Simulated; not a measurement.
# 1T-BiTeI under honeycomb InAs, AB: gap against applied field, fitted and tested on a withheld row

System: 1T-BiTeI under honeycomb InAs, AB, 1 I, 1 Bi, 1 Te, 1 As and 1 In in the cell. Cell as run: a = 4.275, b = 4.275, c = 25.294 Å, angles 90.0, 90.0, 120.0°, 5 atoms. From the study “Stack of 1T-BiTeI under honeycomb InAs, shifted by a third of the diagonal in a perpendicular field”.

Method: plane-wave DFT, LDA, built-in PAW; response to a field along the normal, atoms held. The program's warnings: xc potential rough in thin density. Semilocal functionals give gaps that are too small, and excitons are not included. Spin-orbit coupling is left out, which matters for the bands of elements this heavy.

The smaller of the gaps on the path and on the k-mesh, counted as 0 under 0.03 eV.

Computed values, one withheld:

```tsv
applied field (V/Å)	gap (eV)
-0.3	1.0359
-0.1	?
0	0.9967
0.1	0.9797
0.5	0.8938
```

What gap should the row at applied field = -0.1 V/Å hold? Fit a suitable law to the other rows.

**Law.** A field shifts band edges to first order where they sit on different layers and to second order through mixing, so the gap is fitted as a parabola in the field. In symbols, E_g = c0 + c1 F + c2 F², with gap in eV.

**Fit.** Least squares on 4 rows gives c0 = 0.996613, c1 = -0.158991 and c2 = -0.093303.

```tsv
applied field (V/Å)	computed	fit	computed − fit
-0.3	1.0359	1.03591	-0.00001
0	0.9967	0.99661	0.00009
0.1	0.9797	0.97978	-0.00008
0.5	0.8938	0.89379	0.00001
```

The linear term is -0.159 eV per V/Å and the quadratic one -0.0933 eV per (V/Å)².

**Prediction.** At applied field = -0.1 V/Å the law predicts 1.01158 eV. The computed value is 1.0117 eV, 0.00012 above the prediction (under 0.1 % of it). The row lies between fitted rows, so this is an interpolation.

Wall times in the study that this comes from, which may hold more runs than are used here (LDA, InBiTeAsI, 5 atoms, k-mesh 12×12×1, cutoff 420 eV), all on 4 threads of Arm Neoverse V1, shared host:

| run | runs | wall time |
| --- | --- | --- |
| SCF, bands and DOS | 2 | 32 to 34 s each |
| SCF and bands | 3 | 25 to 26 s each |

[Logs are printed without paths, hosts, clocks, repeated set-up lines and the standing remarks that a program may print on its own settings, such as how far it seeks lower states.]

[Hosts, paths, dates, database ids (printed as entryN), source tags and the programs' standing remarks are cut or masked in the printed files.]

[Maps of the electrostatic potential energy from the program leave out the sawtooth potential of an applied field or a dipole correction, so their vacuum need not be flat; planar profiles and work functions include it.]
